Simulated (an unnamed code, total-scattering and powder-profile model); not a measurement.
# Local structure from G(r)

The sample is crystalline CaTi2Cd2. Simulated PDF in the usual small-box form: Gaussian pair peaks weighted by bi bj/⟨b⟩² (atomic numbers for X-rays), the baseline −4πρ₀r, resolution damping and a Fourier cut at Qmax. Settings: X-ray weights (bi = Z), Uiso Cd 0.0086, Ti 0.0118, Ca 0.0134 Å², Qmax 24 Å⁻¹, Qdamp 0.045 Å⁻¹, Qbroad 0.02 Å⁻¹, δ₂ 0 Å², r up to 12.0 Å.

r in Å, G in Å⁻²: 0.90 -0.5, 1.00 -0.5, 1.10 -0.6, 1.20 -0.6, 1.30 -0.7, 1.40 -0.8, 1.50 -0.8, 1.60 -0.9, 1.70 -0.9, 1.80 -0.9, 1.90 -0.9, 2.00 -0.8, 2.10 -0.9, 2.20 -1.1, 2.30 -1.2, 2.40 -1.3, 2.50 -1.3, 2.60 -1.2, 2.70 -0.6, 2.80 0.7, 2.90 2.1, 3.00 3.2, 3.10 3.5, 3.20 2.8, 3.30 1.2, 3.40 0.0, 3.50 -0.2, 3.60 0.2, 3.70 0.2, 3.80 -0.6, 3.90 -1.4, 4.00 -1.9, 4.10 -2.0, 4.20 -1.5, 4.30 0.0, 4.40 1.9, 4.50 2.4, 4.60 1.0, 4.70 -0.6, 4.80 -1.4, 4.90 -1.6, 5.00 -1.6, 5.10 -1.3, 5.20 -0.3, 5.30 0.5, 5.40 0.2, 5.50 -0.7, 5.60 -0.8, 5.70 0.1, 5.80 0.5, 5.90 -0.4, 6.00 -1.5, 6.10 -1.4, 6.20 0.3, 6.30 1.8, 6.40 2.1, 6.50 2.0, 6.60 2.0, 6.70 1.2, 6.80 0.2, 6.90 0.6, 7.00 1.6, 7.10 1.6, 7.20 1.2, 7.30 0.9, 7.40 -0.2, 7.50 -1.8, 7.60 -2.6, 7.70 -2.5, 7.80 -2.2, 7.90 -1.8, 8.00 -1.3, 8.10 -0.8, 8.20 -0.6, 8.30 -0.8, 8.40 -0.6, 8.50 0.1, 8.60 0.1, 8.70 -0.6, 8.80 -0.5, 8.90 1.0, 9.00 3.2, 9.10 4.9, 9.20 4.7, 9.30 2.8, 9.40 0.9, 9.50 -0.5, 9.60 -1.6, 9.70 -2.1, 9.80 -1.2, 9.90 0.8, 10.00 1.9, 10.10 1.0, 10.20 -1.0, 10.30 -2.8, 10.40 -3.6, 10.50 -3.4, 10.60 -2.8, 10.70 -2.7, 10.80 -2.6, 10.90 -1.4, 11.00 0.5, 11.10 2.0, 11.20 2.5, 11.30 2.5, 11.40 2.6, 11.50 2.4, 11.60 1.4, 11.70 0.4, 11.80 0.2

**Question.** Assign the peaks at low r and give the coordination.

| maximum (Å) | G (Å⁻²) | heaviest pairs near it |
| --- | --- | --- |
| 3.09 | 3.5 | Cd–Cd 3.147 Å, 4 per Cd on average; Cd–Ti 2.930 Å, 4 per Cd on average |
| 3.65 | 0.3 | Cd–Ca 3.670 Å, 4 per Cd on average |

Weights bi bj/⟨b⟩² an atom pair: Cd–Cd 2.25, Cd–Ti 1.03, Cd–Ca 0.94, Ti–Ti 0.47, Ti–Ca 0.43, Ca–Ca 0.39.

Further pairs under 3.3 Å, not among the heaviest above: Ti–Ti 2.024 Å, 1 per Ti.

Some elements scatter nearly alike (Ti and Ca), so their split among the neighbours comes from the model, not from G(r).

Below the shortest distance G follows −4πρ₀r with ρ₀ = 0.0433 Å⁻³, a slope of -0.544 Å⁻³. The cut at Qmax adds ripples of period 2π/Qmax = 0.26 Å.

The structure:

Space group I4/mmm (no. 139), a = 4.4505 Å, c = 11.6719 Å.

| site | atom | x | y | z |
| --- | --- | --- | --- | --- |
| 4d | Cd | 0 | 1/2 | 1/4 |
| 4e | Ti | 0 | 0 | 0.4133 |
| 2a | Ca | 0 | 0 | 0 |

A made-up structure: cell and coordinates come from a r2SCAN relaxation of a made-up starting structure.

Cost of the run (unnamed code, cell relaxation, r2SCAN, CaTi2Cd2, 5 atoms, k-mesh 8×8×8, cutoff 500 eV): 99 s of wall time on 4 threads of Arm Neoverse V2, shared host.

[A formula made up here can match a known compound.]
